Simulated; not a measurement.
**Simulated STM of Ag(100)-(3x1) missing row**

What would an STM show on Ag(100)-(3x1) missing row at several biases?

Calculated with an electronic-structure code; plane-wave DFT, PBEsol, built-in PAW, in the first sound run; inputs show where later runs differ.

## Step 1: The starting structure

The cell holds 11 atoms: 11 Ag. Its edges and angles: a = 8.676 Å, b = 2.892 Å, c = 23.135 Å, α = 90.0°, β = 90.0°, γ = 90.0°. Vacuum lies along c.

## Step 2: Relaxation

The structure is relaxed first, because levels and dipoles at a surface follow the positions of the outer atoms.

Contents of input.yaml:

```yaml
crystal:
  lattice:
    - [8.6762002052, 0.0, 0.0]
    - [0.0, 2.8920667351, 0.0]
    - [0.0, 0.0, 23.135]
  atoms:
    - { symbol: Ag, position: [0.16666667, 0.5, 0.3674086881] }
    - { symbol: Ag, position: [0.5, 0.5, 0.3674086881] }
    - { symbol: Ag, position: [0.83333333, 0.5, 0.3674086881] }
    - { symbol: Ag, position: [0.0, 0.0, 0.455802896] }
    - { symbol: Ag, position: [0.33333333, 0.0, 0.455802896] }
    - { symbol: Ag, position: [0.66666667, 0.0, 0.455802896] }
    - { symbol: Ag, position: [0.16666667, 0.5, 0.544197104] }
    - { symbol: Ag, position: [0.5, 0.5, 0.544197104] }
    - { symbol: Ag, position: [0.83333333, 0.5, 0.544197104] }
    - { symbol: Ag, position: [0.0, 0.0, 0.6325913119] }
    - { symbol: Ag, position: [0.33333333, 0.0, 0.6325913119] }
kpoints:
  mp_grid: { grid: [4, 10, 1] }
hamiltonian:
  xc: pbesol
scf:
  occupations: { method: fermi_dirac, width: 0.1 }
  convergence: { dr2_threshold: 1.0e-08 }
efield:
  axis: 3
  dipole_correction: true
  ramp_position: 0.97
  ramp_width: 0.06
relax:
  f_tol: 0.015
  max_steps: 90
  constraints: [{ sites: [0, 1, 2, 3, 4, 5] }]
output:
  write_potential: true
  write_density: true
  volumetric_format: npy
```

Started as:

```console
$ dft run input.yaml --threads 4 --pin off --max-ram 6144MiB --backend cpu --events-out ev --progress --plain --runs-dir out
```

Numbers of over 12 decimals in the logs are rounded to 6 here.

Log:

```text
Engine: dft, x86_64-unknown-linux-gnu
Pseudopotentials: kind: paw
Pseudopotential: Ag, paw, valence charge 19, recommended cutoff 420 eV (normal), Ag.paw
Functional definition: PBEsol
  exchange = pbesol_x
  correlation = pbesol_c
Crystal: 11 atoms, lattice volume = 580.507 Å³
Basis set: ecut = 420 eV, 11365 PW (Γ), exchange–correlation on 120×40×320 points (8 copies of the dense FFT grid, shifted against one another)
Bands: 126, of which v1, the nominal top of the filled ones, is band 105 counted from 1 (104 counted from 0)
Symmetry: 4 space group operations
Space group: Pmm2 (ITA 25), of the structure as read, at distance tolerance 8.3e-5 Å
k-points: 18 of 40
Non-local potential: Ag, projectors of the file, l = 0: 3, l = 1: 2, l = 2: 2, l = 3: 1
PAW form: soft (Blöchl's): semilocal exchange-correlation on the pseudo side does not see the compensation charge
PAW frozen core: Ag, regenerated for the run's functional, and the local potential with it (the file was generated under x = pbe(κ = 0.804, μ = 0.219515), c = pbe(β = 0.066725))
PAW one-centre angular grid: Ag, 590 points (default); XC on 64 Gauss nodes
Initial density: superposition of atomic densities (neutral atoms: chi_scale 0, normalization atom), corrected by the library's trained network
Initial wavefunctions: pseudopotential atomic-orbital guess
Functional: x = pbesol(κ = 0.804, μ = 0.123457), c = pbesol(β = 0.046)
SCF iter   1: F=—  HF=-82740.856588 eV  |F-HF|=—  |Δ(HF+E_count)|=         —  Δρ=4.93e-3  dr2=1.46e-1  ethr=1.77e-3  p=0.008 e·Å  D=2.64e-3 V/Å  ΔV_dip=-0.06 eV  dr2_dipole=8.15e-3  V_vac-E_F(+/−)=4.28/4.34 eV  ⟨swp⟩=7.1  Hψ=9194  notcnv=0  defer=96
efield: sawtooth ramp at fractional position 0.9700 (set: `efield.ramp_position`, or a place that a band, a saddle search or an elastic batch's reference lends), width 0.0600; the density the first Hamiltonian is built on has a dipole p = 0.008 e·Å; the dipole correction subtracts the counter field D = 2.64e-3 V/Å, which shifts the + side's vacuum level by -0.06 eV against the − side's; the planar-averaged density in the ramp window peaks in size at 4.5e-6 e/Å³
preconditioner: auto → LDOS  [metal: Δε(μ)=0.054 eV  Ē_g=8.672 eV  σ=0.100 eV  W_gap=0.14  n_scr=100 (ndim 8)  ℏωp=17.0 eV  f_vac=0.616  D(μ)=3.61/eV (n_scr^D=16)  β→1.0]
SCF iter   2: F=—  HF=-82740.900948 eV  |F-HF|=—  |Δ(HF+E_count)|=   4.44e-2  Δρ=7.30e-3  dr2=2.48e-1  ethr=6.98e-5  p=0.022 e·Å  D=6.87e-3 V/Å  ΔV_dip=-0.16 eV  dr2_dipole=4.68e-5  V_vac-E_F(+/−)=4.24/4.40 eV  ⟨swp⟩=2.2  Hψ=4709  notcnv=0  defer=181
SCF iter   3: F=—  HF=-82740.828127 eV  |F-HF|=—  |Δ(HF+E_count)|=   7.28e-2  Δρ=8.76e-4  dr2=3.91e-3  ethr=6.98e-5  p=0.021 e·Å  D=6.57e-3 V/Å  ΔV_dip=-0.15 eV  dr2_dipole=1.18e-6  V_vac-E_F(+/−)=4.22/4.37 eV  ⟨swp⟩=2.0  Hψ=4174  notcnv=0  defer=181
SCF iter   4: F=—  HF=-82740.826831 eV  |F-HF|=—  |Δ(HF+E_count)|=   1.30e-3  Δρ=1.96e-4  dr2=2.01e-4  ethr=1.87e-6  p=0.021 e·Å  D=6.68e-3 V/Å  ΔV_dip=-0.15 eV  dr2_dipole=6.24e-6  V_vac-E_F(+/−)=4.21/4.36 eV  ⟨swp⟩=3.3  Hψ=4343  notcnv=0  defer=181
SCF iter   5: F=—  HF=-82740.826787 eV  |F-HF|=—  |Δ(HF+E_count)|=   4.40e-5  Δρ=5.16e-5  dr2=1.52e-5  ethr=9.61e-8  p=0.022 e·Å  D=6.77e-3 V/Å  ΔV_dip=-0.16 eV  dr2_dipole=3.48e-7  V_vac-E_F(+/−)=4.21/4.36 eV  ⟨swp⟩=2.0  Hψ=3960  notcnv=0  defer=181
SCF iter   6: F=—  HF=-82740.826627 eV  |F-HF|=—  |Δ(HF+E_count)|=   1.60e-4  Δρ=1.41e-5  dr2=1.91e-6  ethr=7.28e-9  p=0.022 e·Å  D=6.82e-3 V/Å  ΔV_dip=-0.16 eV  dr2_dipole=1.71e-9  V_vac-E_F(+/−)=4.20/4.36 eV  ⟨swp⟩=3.1  Hψ=4310  notcnv=0  defer=181
SCF iter   7: F=—  HF=-82740.826627 eV  |F-HF|=—  |Δ(HF+E_count)|=   1.74e-7  Δρ=3.98e-6  dr2=1.39e-7  ethr=9.16e-10  p=0.022 e·Å  D=6.83e-3 V/Å  ΔV_dip=-0.16 eV  dr2_dipole=5.80e-10  V_vac-E_F(+/−)=4.20/4.36 eV  ⟨swp⟩=2.1  Hψ=3209  notcnv=0  defer=181
SCF iter   8: F=—  HF=-82740.826627 eV  |F-HF|=—  |Δ(HF+E_count)|=   9.23e-8  Δρ=1.96e-6  dr2=2.20e-8  ethr=6.65e-11  p=0.022 e·Å  D=6.84e-3 V/Å  ΔV_dip=-0.16 eV  dr2_dipole=3.83e-12  V_vac-E_F(+/−)=4.20/4.36 eV  ⟨swp⟩=2.0  Hψ=3481  notcnv=0  defer=181
SCF iter   9: F=-82740.826627 eV  HF=-82740.826627 eV  |F-HF|=7.57e-9  |Δ(HF+E_count)|=   1.97e-8  Δρ=6.14e-7  dr2=1.75e-9  ethr=4.78e-12  p=0.022 e·Å  D=6.84e-3 V/Å  ΔV_dip=-0.16 eV  dr2_dipole=3.32e-11  V_vac-E_F(+/−)=4.20/4.36 eV  ⟨swp⟩=8.2  Hψ=13236  notcnv=0
SCF 1 converged in 9 iterations: F = -82740.826627 eV  dr2 = 1.75e-9
  greatest PAW one-centre occupation: 1.001 electrons in one spin orbital (limit 2), on the Ag atom at site 5 (counted from 0), in its partial waves of l = 0
relax step   1: F+E_penalty+E_count = -82740.82662682 eV  Δ(F+E_penalty+E_count) = +0.000e0 eV  max|allowed force component| = 4.696e-1 eV/Å  Δτ_max = 0.0000 Å  (9 SCF iters, accepted)
Initial density: handed on by an earlier stage of this run
Initial wavefunctions: those handed on with the density
iter 1 solved again at ethr=4.45e-5 eV; its pass at ethr=3.10e-3 eV (dr2=9.30e-2 eV) is discarded
SCF iter   1: F=—  HF=-82740.954770 eV  |F-HF|=—  |Δ(HF+E_count)|=         —  Δρ=3.69e-3  dr2=9.04e-2  ethr=4.45e-5  p=0.022 e·Å  D=6.84e-3 V/Å  ΔV_dip=-0.16 eV  dr2_dipole=2.23e-3  V_vac-E_F(+/−)=4.17/4.33 eV  ⟨swp⟩=2.0  Hψ=8769  notcnv=0  defer=179
efield: sawtooth ramp at fractional position 0.9700 (set: `efield.ramp_position`, or a place that a band, a saddle search or an elastic batch's reference lends), width 0.0600; the density the first Hamiltonian is built on has a dipole p = 0.022 e·Å; the dipole correction subtracts the counter field D = 6.84e-3 V/Å, which shifts the + side's vacuum level by -0.16 eV against the − side's; the planar-averaged density in the ramp window peaks in size at 7.9e-7 e/Å³
preconditioner: auto → LDOS  [metal: Δε(μ)=0.088 eV  Ē_g=8.802 eV  σ=0.100 eV  W_gap=0.22  n_scr=100 (ndim 8)  ℏωp=17.0 eV  f_vac=0.623  D(μ)=3.30/eV (n_scr^D=16)  β→1.0]
SCF iter   2: F=—  HF=-82740.958763 eV  |F-HF|=—  |Δ(HF+E_count)|=   3.99e-3  Δρ=4.29e-3  dr2=1.13e-1  ethr=4.32e-5  p=0.009 e·Å  D=2.67e-3 V/Å  ΔV_dip=-0.06 eV  dr2_dipole=3.72e-3  V_vac-E_F(+/−)=4.29/4.35 eV  ⟨swp⟩=2.2  Hψ=4104  notcnv=0  defer=179
SCF iter   3: F=—  HF=-82740.927666 eV  |F-HF|=—  |Δ(HF+E_count)|=   3.11e-2  Δρ=6.53e-4  dr2=3.44e-3  ethr=4.32e-5  p=0.020 e·Å  D=6.23e-3 V/Å  ΔV_dip=-0.14 eV  dr2_dipole=4.69e-4  V_vac-E_F(+/−)=4.20/4.35 eV  ⟨swp⟩=2.0  Hψ=4105  notcnv=0  defer=179
[...]
SCF iter   5: F=—  HF=-82740.930831 eV  |F-HF|=—  |Δ(HF+E_count)|=   7.90e-5  Δρ=2.86e-5  dr2=4.41e-6  ethr=2.95e-8  p=0.020 e·Å  D=6.14e-3 V/Å  ΔV_dip=-0.14 eV  dr2_dipole=4.82e-8  V_vac-E_F(+/−)=4.21/4.35 eV  ⟨swp⟩=2.0  Hψ=3426  notcnv=0  defer=182
SCF iter   6: F=—  HF=-82740.930541 eV  |F-HF|=—  |Δ(HF+E_count)|=   2.91e-4  Δρ=8.23e-6  dr2=3.56e-7  ethr=2.11e-9  p=0.020 e·Å  D=6.13e-3 V/Å  ΔV_dip=-0.14 eV  dr2_dipole=1.39e-9  V_vac-E_F(+/−)=4.21/4.35 eV  ⟨swp⟩=2.0  Hψ=3935  notcnv=0  defer=182
SCF iter   7: F=—  HF=-82740.930541 eV  |F-HF|=—  |Δ(HF+E_count)|=   3.49e-8  Δρ=1.86e-6  dr2=1.87e-8  ethr=1.70e-10  p=0.020 e·Å  D=6.12e-3 V/Å  ΔV_dip=-0.14 eV  dr2_dipole=3.40e-11  V_vac-E_F(+/−)=4.21/4.35 eV  ⟨swp⟩=2.1  Hψ=3788  notcnv=0  defer=182
SCF iter   8: F=-82740.930541 eV  HF=-82740.930541 eV  |F-HF|=1.06e-9  |Δ(HF+E_count)|=   3.10e-9  Δρ=4.05e-7  dr2=1.28e-9  ethr=4.78e-12  p=0.020 e·Å  D=6.12e-3 V/Å  ΔV_dip=-0.14 eV  dr2_dipole=1.53e-11  V_vac-E_F(+/−)=4.21/4.35 eV  ⟨swp⟩=8.8  Hψ=13297  notcnv=0
SCF 3 converged in 8 iterations: F = -82740.930541 eV  dr2 = 1.28e-9
relax step   3: F+E_penalty+E_count = -82740.93054061 eV  Δ(F+E_penalty+E_count) = -3.562e-3 eV  max|allowed force component| = 2.264e-2 eV/Å  Δτ_max = 0.0331 Å  (8 SCF iters, accepted)
SCF iter   1: F=—  HF=-82740.930868 eV  |F-HF|=—  |Δ(HF+E_count)|=         —  Δρ=1.15e-4  dr2=6.99e-5  ethr=3.24e-7  p=0.020 e·Å  D=6.12e-3 V/Å  ΔV_dip=-0.14 eV  dr2_dipole=1.71e-9  V_vac-E_F(+/−)=4.21/4.35 eV  ⟨swp⟩=3.0  Hψ=5148  notcnv=0  defer=182
efield: sawtooth ramp at fractional position 0.9700 (set: `efield.ramp_position`, or a place that a band, a saddle search or an elastic batch's reference lends), width 0.0600; the density the first Hamiltonian is built on has a dipole p = 0.020 e·Å; the dipole correction subtracts the counter field D = 6.12e-3 V/Å, which shifts the + side's vacuum level by -0.14 eV against the − side's; the planar-averaged density in the ramp window peaks in size at 6.5e-7 e/Å³
SCF iter   2: F=—  HF=-82740.930928 eV  |F-HF|=—  |Δ(HF+E_count)|=   6.02e-5  Δρ=9.60e-5  dr2=9.05e-5  ethr=3.34e-8  p=0.020 e·Å  D=6.18e-3 V/Å  ΔV_dip=-0.14 eV  dr2_dipole=1.08e-5  V_vac-E_F(+/−)=4.21/4.35 eV  ⟨swp⟩=2.1  Hψ=4466  notcnv=0  defer=182
SCF iter   3: F=—  HF=-82740.930916 eV  |F-HF|=—  |Δ(HF+E_count)|=   1.20e-5  Δρ=2.22e-5  dr2=2.95e-6  ethr=3.34e-8  p=0.020 e·Å  D=6.11e-3 V/Å  ΔV_dip=-0.14 eV  dr2_dipole=1.97e-7  V_vac-E_F(+/−)=4.21/4.35 eV  ⟨swp⟩=2.0  Hψ=3521  notcnv=0  defer=182
SCF iter   4: F=—  HF=-82740.930644 eV  |F-HF|=—  |Δ(HF+E_count)|=   2.72e-4  Δρ=2.19e-5  dr2=2.44e-6  ethr=1.41e-9  p=0.020 e·Å  D=6.12e-3 V/Å  ΔV_dip=-0.14 eV  dr2_dipole=7.39e-13  V_vac-E_F(+/−)=4.21/4.35 eV  ⟨swp⟩=3.0  Hψ=4137  notcnv=0  defer=182
SCF iter   5: F=—  HF=-82740.930644 eV  |F-HF|=—  |Δ(HF+E_count)|=   5.15e-7  Δρ=4.31e-6  dr2=1.10e-7  ethr=1.17e-9  p=0.020 e·Å  D=6.11e-3 V/Å  ΔV_dip=-0.14 eV  dr2_dipole=3.64e-13  V_vac-E_F(+/−)=4.21/4.35 eV  ⟨swp⟩=2.0  Hψ=3423  notcnv=0  defer=182
SCF iter   6: F=-82740.930644 eV  HF=-82740.930644 eV  |F-HF|=1.86e-9  |Δ(HF+E_count)|=   1.46e-8  Δρ=1.01e-6  dr2=5.49e-9  ethr=4.78e-12  p=0.020 e·Å  D=6.11e-3 V/Å  ΔV_dip=-0.14 eV  dr2_dipole=7.24e-12  V_vac-E_F(+/−)=4.21/4.35 eV  ⟨swp⟩=7.0  Hψ=15218  notcnv=0
SCF 4 converged in 6 iterations: F = -82740.930644 eV  dr2 = 5.49e-9
relax step   4: F+E_penalty+E_count = -82740.93064380 eV  Δ(F+E_penalty+E_count) = -1.032e-4 eV  max|allowed force component| = 1.130e-3 eV/Å  Δτ_max = 0.0043 Å  (6 SCF iters, accepted)
NSCF: frozen V_eff on 18 k-points
the band table was solved once a step of the walk had ended and its energy, with any forces and stress, was formed, with the checks that follow a solve (11863 applications of the Hamiltonian). They found nothing against the state; the energy, forces and stress were not computed again (output.eigenvalues in the input reference)
WARN: The output density's exchange-correlation potential varies sharply where the density is thin. Do not read a vacuum level from v_tot or v_xc, or from such a field of the output density. On a cell that repeats whose density bears no net charge and no dipole along the vacuum's axis use v_es (v_loc + v_h of the components); under efield.dipole_correction with no amplitude use v_es + v_field, which holds any externa [...]
SCF converged after 6 iterations
Free energy (F): -82740.930644 eV
Harris-Foulkes:  -82740.930644 eV  (|F-HF|=1.86e-9)
Internal energy: -82740.823743 eV  (E = F + TS)
E sigma→0 (E₀):  -82740.877193 eV
Entropy (-TS):   -0.106901 eV (-9.718 meV/atom)
Fermi energy:    2.672554 eV
Dipole field:    D = 0.006112 V/Å  (p = 0.019609 e·Å, saw-weighted, corrected)
Work function:   Φ+ = 4.2100 eV   Φ− = 4.3514 eV
Levels:          The Fermi level and band energies are counted from a zero that moves with the ramp; work functions are not
--- Per-component energies (eV) ---
  E_band       = -5603.822453
  E_kinetic    = 5799.100271
  E_local      = -307234.494595  (includes V_loc(G=0)·N_el)
  E_nonlocal   = 912.497269
  E_hartree    = 151009.683121
  E_xc         = -2013.236086
  E_vxc        = -2568.051836  (∫ρ·V_xc dr)
  E_paw        = -42185.447462  (= ΣΔE_a)
  E_vpaw       = -4532.675365  (= ΣTr[D̂ρ^β])
  E_aug_tail   = 0.003266  (compensation charges beyond the density's cutoff)
  E_efield     = 0.000060  (sawtooth field / dipole correction)
  E_vefield    = 0.422850  (∫n·V_field dr)
  E_ewald      = 110967.520282
  E_core_change = 3.550130  (= ΣΔE_core)
  E_smearing   = -0.106901  (= −TS)
  E_closure    = -0.000000  (closes the sum)
  Σ components = -82740.930644   (vs F -82740.930644, Δ=0.00e0)
--- Forces (eV/Å), atoms counted from 1 ---
  atom   1  Ag     0.00000000     0.00000000     0.26958291
  atom   2  Ag    -0.01006257     0.00000000     0.28058054
  atom   3  Ag     0.01006257     0.00000000     0.28058054
  atom   4  Ag    -0.07274995     0.00000000    -0.31294496
  atom   5  Ag     0.07274995     0.00000000    -0.31294496
  atom   6  Ag     0.00000000     0.00000000    -0.20369856
  atom   7  Ag     0.00000000     0.00000000    -0.00069618
  atom   8  Ag     0.00018919     0.00000000    -0.00113046
  atom   9  Ag    -0.00018919     0.00000000    -0.00113046
  atom  10  Ag    -0.00004146     0.00000000     0.00088065
  atom  11  Ag     0.00004146     0.00000000     0.00088065
  max |Σ_I F_I| component: 4.03e-5 eV/Å
--- Band table (eV; the first three rows and the last of 18) ---
  k-point 0: bands = [... 101 lower, -0.1221, -0.1155, 0.0584, 0.4103, 1.1291, 2.5800, 2.7327, 3.3176, ... 17 higher]
  k-point 1: bands = [... 101 lower, -0.1285, -0.0532, 0.5268, 0.8532, 1.4515, 2.8941, 2.9995, 3.6535, ... 17 higher]
  k-point 2: bands = [... 101 lower, 0.2691, 0.2762, 1.2395, 1.6109, 2.1893, 3.6640, 3.6804, 4.4841, ... 17 higher]
  k-point 17: bands = [... 101 lower, 2.8770, 2.9926, 3.6188, 3.7663, 3.8926, 4.6238, 5.1744, 5.4192, ... 17 higher]
--- Relaxed structure (4 steps of the walk, 4 accepted, 0 SCFs on fresh bases) ---
  F+E_penalty+E_count = -82740.93064380 eV   max|allowed force component| = 1.130e-3 eV/Å
  atoms:
    - { symbol: Ag, position: [0.166667, 0.500000, 0.367409] }
    - { symbol: Ag, position: [0.500000, 0.500000, 0.367409] }
    - { symbol: Ag, position: [0.833333, 0.500000, 0.367409] }
    - { symbol: Ag, position: [1.6666666607429387e-9, 0.0, 0.455802896] }
    - { symbol: Ag, position: [0.333333, 0.0, 0.455802896] }
    - { symbol: Ag, position: [0.666667, 0.0, 0.455802896] }
    - { symbol: Ag, position: [0.166667, 0.500000, 0.540199] }
    - { symbol: Ag, position: [0.505867, 0.500000, 0.543197] }
    - { symbol: Ag, position: [0.827467, 0.500000, 0.543197] }
    - { symbol: Ag, position: [0.00324758, 0.0, 0.623218] }
    - { symbol: Ag, position: [0.330086, 0.0, 0.623218] }
```

It took 87 s on 4 threads of Intel Xeon Platinum 8559C (Emerald Rapids), shared host; peak memory 2 GiB.

Step by step:

```
step  energy less that of the first step (eV)  largest force component (eV/Å)
   1                                   0.0000                          0.4696
   2                                  -0.1004                          0.1420
   3                                  -0.1039                          0.0226
   4                                  -0.1040                          0.0011
```

Forces are held to the 4 operations that the run works with; a distortion that breaks them can't arise in this run.

The atoms that moved most (Å):

```
atom      dx     dy      dz  length
Ag10   0.028  0.000  -0.217   0.219
Ag11  -0.028  0.000  -0.217   0.219
 Ag7   0.000  0.000  -0.092   0.092
 Ag8   0.051  0.000  -0.023   0.056
 Ag9  -0.051  0.000  -0.023   0.056
```

This step gave:

```
energy at zero smearing        : -82740.8772 eV
work function, upper face      : 4.210 eV
work function, lower face      : 4.351 eV
dipole along the normal        : 0.01961 e·Å
step between the vacuum levels : -0.1414 eV
```

The relaxation took 4 steps and lowered the energy by 0.10 eV; the largest force on the free atoms ends at 0.0011 eV/Å.

The work function of the upper face is 4.21 eV.

[end of part 1 of 3]

[Logs are printed without paths, hosts, clocks, repeated set-up lines and the standing remarks that a program may print on its own settings, such as how far it seeks lower states.]

[Hosts, paths, dates, database ids (printed as entryN), source tags and the programs' standing remarks are cut or masked in the printed files.]
